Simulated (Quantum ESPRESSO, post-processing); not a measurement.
# ordered Ga(1-x)Al(x)P in the cubic cell, stepped through the share x of Al, part 6 of 6

Wanted: a table for ordered Ga(1-x)Al(x)P in the cubic cell against the share x of Al, and what can be fitted to it.

Quantum ESPRESSO 7.5; plane-wave DFT, PBE, GBRV ultrasoft pseudopotentials.

So far. Step 11 (Variable-cell relaxation, 1):  The last row is no step: it is a fresh SCF in the final cell with a new plane-wave basis, +0 meV from the row before.

## 12. Self-consistent run, 1

Input file m3.scf.in:

```
&control
  prefix = 'm3.scf'
  outdir = './out'
  pseudo_dir = './pseudo'
  calculation = 'scf'
  tprnfor = .true.
/
&system
  ibrav = 0
  nat = 8
  ntyp = 2
  ecutwfc = 40
  ecutrho = 200
  occupations = 'fixed'
  nbnd = 20
/
&electrons
  conv_thr = 1e-09
  mixing_beta = 0.6
  electron_maxstep = 120
/
ATOMIC_SPECIES
  Al  26.9815  al_pbe_v1.uspp.F.UPF
  P   30.9738  p_pbe_v1.5.uspp.F.UPF
CELL_PARAMETERS angstrom
  5.50561229100000 0.00000000000000 0.00000000000000
  0.00000000000000 5.50561229100000 0.00000000000000
  0.00000000000000 0.00000000000000 5.50561229100000
ATOMIC_POSITIONS crystal
  Al  0.000000000000 0.000000000000 0.000000000000
  Al  0.500000000000 0.500000000000 0.000000000000
  Al  0.500000000000 0.000000000000 0.500000000000
  Al  0.000000000000 0.500000000000 0.500000000000
  P   0.249999991800 0.249999991800 0.249999991800
  P   0.750000008200 0.750000008200 0.249999991800
  P   0.750000008200 0.249999991800 0.750000008200
  P   0.249999991800 0.750000008200 0.750000008200
K_POINTS automatic
  6 6 6 0 0 0
```

On the command line:

```sh
$ OMP_NUM_THREADS=1 mpirun -n 4 pw.x -nk 4 -in m3.scf.in > m3.scf.out
```

Output:

```text
[banner, memory and clock lines left out]
Program PWSCF v.7.5 starts
[...]
Message from routine setup:
[...]
number of electrons       =        32.00
     number of Kohn-Sham states=           20
     kinetic-energy cutoff     =      40.0000  Ry
     charge density cutoff     =     200.0000  Ry
[...]
number of k points=    20
[...]
Dense  grid:    53811 G-vectors     FFT dimensions: (  48,  48,  48)
[...]
Starting wfcs are   32 randomized atomic wfcs
[...]
estimated scf accuracy    <       0.36523289 Ry
[...]
estimated scf accuracy    <       0.03233303 Ry
[...]
estimated scf accuracy    <       0.00415255 Ry
[...]
estimated scf accuracy    <       0.00053351 Ry
[...]
estimated scf accuracy    <       0.00011959 Ry
[...]
estimated scf accuracy    <       0.00000161 Ry
[...]
estimated scf accuracy    <       0.00000083 Ry
[...]
estimated scf accuracy    <       0.00000027 Ry
[...]
estimated scf accuracy    <       0.00000002 Ry
[...]
highest occupied, lowest unoccupied level (ev):     4.7773    6.4080
!    total energy              =     -89.27143007 Ry
     estimated scf accuracy    <          4.9E-10 Ry
[...]
one-electron contribution =      13.24453462 Ry
     hartree contribution      =       7.55468771 Ry
     xc contribution           =     -40.88892581 Ry
     ewald contribution        =     -69.18172659 Ry
     convergence has been achieved in  10 iterations
[...]
Total force =     0.000000     Total SCF correction =     0.000004
[...]
```

It took 14 s on 4 MPI ranks of Arm Neoverse V1, shared host; peak memory 0.38 GiB; 57 s of CPU time.

This step gave:

- free energy: -1214.5997 eV
- valence top, on the run's zero: 4.777 eV
- conduction bottom, on the run's zero: 6.408 eV
- gap by band count: 1.631 eV

## 13. Complex band structure, 1

Input file m3.cbs.in:

```
&inputcond
  outdir = './out'
  prefixl = 'm3.scf'
  band_file = 'm3.cbs'
  ikind = 0
  ewind = 4.0
  epsproj = 1e-05
  nz1 = 7
  energy0 = 3.5
  denergy = -0.1
/
3
  0.00000000 0.00000000 1.00000000
  0.50000000 0.00000000 1.00000000
  0.50000000 0.50000000 1.00000000
46
```

On the command line:

```sh
$ OMP_NUM_THREADS=1 mpirun -n 4 pwcond.x -in m3.cbs.in > m3.cbs.out
```

Output:

```text
[banner, memory and clock lines left out]
Program PWCOND v.7.5 starts

          URL

     ./out/m3.scf.save/

     IMPORTANT: XC functional enforced from input :
     Exchange-correlation= PBE
                           (   1   4   3   4   0   0   0)
     Any further DFT definition will be discarded
     Please, verify this is what you really want

     Reading collected, re-writing distributed wavefunctions

===== INPUT FILE containing the left lead =====

     GEOMETRY:

     lattice parameter (alat)  =      10.4041  a.u.
[...]
0.3877165  -0.0000000  -1.0000000
   0.3877165  -0.0000000  -1.0000000
   0.3877243  -0.0000000  -1.0000000
   0.3877243  -0.0000000  -1.0000000
 Left moving states:
   k1(2pi/a)   k2(2pi/a)   E-Ef (eV)
  -0.3877165   0.0000000  -1.0000000
  -0.3877165   0.0000000  -1.0000000
  -0.3877243   0.0000000  -1.0000000
  -0.3877243   0.0000000  -1.0000000

Note: The following floating-point exceptions are signalling: IEEE_UNDERFLOW_FLAG
Note: The following floating-point exceptions are signalling: IEEE_UNDERFLOW_FLAG
Note: The following floating-point exceptions are signalling: IEEE_UNDERFLOW_FLAG
Note: The following floating-point exceptions are signalling: IEEE_UNDERFLOW_FLAG
```

The job ended after 13 min (4 MPI ranks; peak memory 0.48 GiB; 54 min of CPU time).

K across = (0, 0) in the cell's reciprocal vectors; values within 0.0025 1/Å of each other count once, columns are sorted by size at each energy, a dash where no further value was kept. The Im kz of the slowest decaying states by energy, zero at the highest filled level of the SCF mesh:

```csv
energy (eV),decay 1 (Å⁻¹),decay 2 (Å⁻¹),decay 3 (Å⁻¹)
-1.00,0.277,0.684,0.954
-0.90,0.281,0.672,0.939
-0.80,0.283,0.288,0.659
-0.60,0.286,0.296,0.633
-0.50,0.285,0.299,0.619
-0.40,0.285,0.301,0.606
-0.30,0.283,0.303,0.592
-0.10,0.278,0.304,0.563
0.00,0.008,0.274,0.303
0.10,0.07,0.118,0.269
0.20,0.097,0.164,0.264
0.30,0.116,0.197,0.258
0.50,0.144,0.244,0.294
0.60,0.154,0.236,0.262
0.70,0.163,0.227,0.277
0.80,0.17,0.217,0.281
0.90,0.176,0.205,0.276
1.10,0.179,0.185,0.264
1.20,0.163,0.188,0.257
1.30,0.144,0.19,0.249
1.40,0.121,0.191,0.22
1.60,0.045,0.081,0.191
1.70,0.19,0.21,0.349
1.80,0.188,0.197,0.351
1.90,0.184,0.352,0.357
2.00,0.168,0.181,0.322
2.20,0.129,0.171,0.241
2.30,0.103,0.165,0.19
2.40,0.066,0.12,0.157
2.50,0.147,0.345,1.32
2.60,0.136,0.341,1.31
2.80,0.106,0.333,1.29
2.90,0.085,0.327,1.28
3.00,0.053,0.321,1.27
3.10,0.314,1.26,1.37
3.30,0.298,1.24,1.35
3.40,0.289,1.22,1.34
3.50,0.279,1.21,1.33
```

## 14. The series side by side

The series in one table:

```
the share x of Al  gap on the mesh (eV)  peak of the slowest decay at Γ (1/Å)  energy of that peak over the valence top (eV)  peak of the slowest decay at (1/2, 0) (1/Å)  peak of the slowest decay at (1/2, 1/2) (1/Å)
                0                 1.587                                     -                                              -                                            -                                              -
             0.25                 1.643                                 0.123                                            0.9                                        0.263                                          0.175
              0.5                 1.666                                 0.136                                              1                                            -                                          0.175
                1                 1.631                                 0.181                                              1                                        0.293                                          0.231
```

## 15. Outcome

| Quantity | Value |
| --- | --- |
| gap on the mesh, at 0 and at 1 | 1.59, 1.63 eV |
| peak of the slowest decay at Γ, at 0.25 and at 1 | 0.12, 0.18 1/Å |
| energy of that peak over the valence top, at 0.25 and at 1 | 0.90, 1.00 eV |

**Reading.** The series holds 4 members (PBE, GBRV ultrasoft). From 0 to 1 the gap on the mesh goes from 1.59 to 1.63 eV by way of 1.67 at 0.5. Against the straight line between the ends it bows by b = -0.23 eV in y = line − b x(1 − x). From 0.25 to 1 the peak of the slowest decay at Γ rises from 0.12 to 0.18 1/Å. From 0.25 to 1 the energy of that peak over the valence top rises from 0.90 to 1.00 eV. One ordered pattern stands for each alloy; the cell folds X onto Γ; semilocal gaps and decay constants are too small; no spin-orbit coupling.

[Logs are printed without paths, hosts, clocks, repeated set-up lines and the standing remarks that a program may print on its own settings, such as how far it seeks lower states.]

[Hosts, paths, dates, database ids (printed as entryN), source tags and the programs' standing remarks are cut or masked in the printed files.]

[Maps of the electrostatic potential energy from the unnamed code leave out the sawtooth potential of an applied field or a dipole correction, so their vacuum need not be flat; planar profiles and work functions include it.]
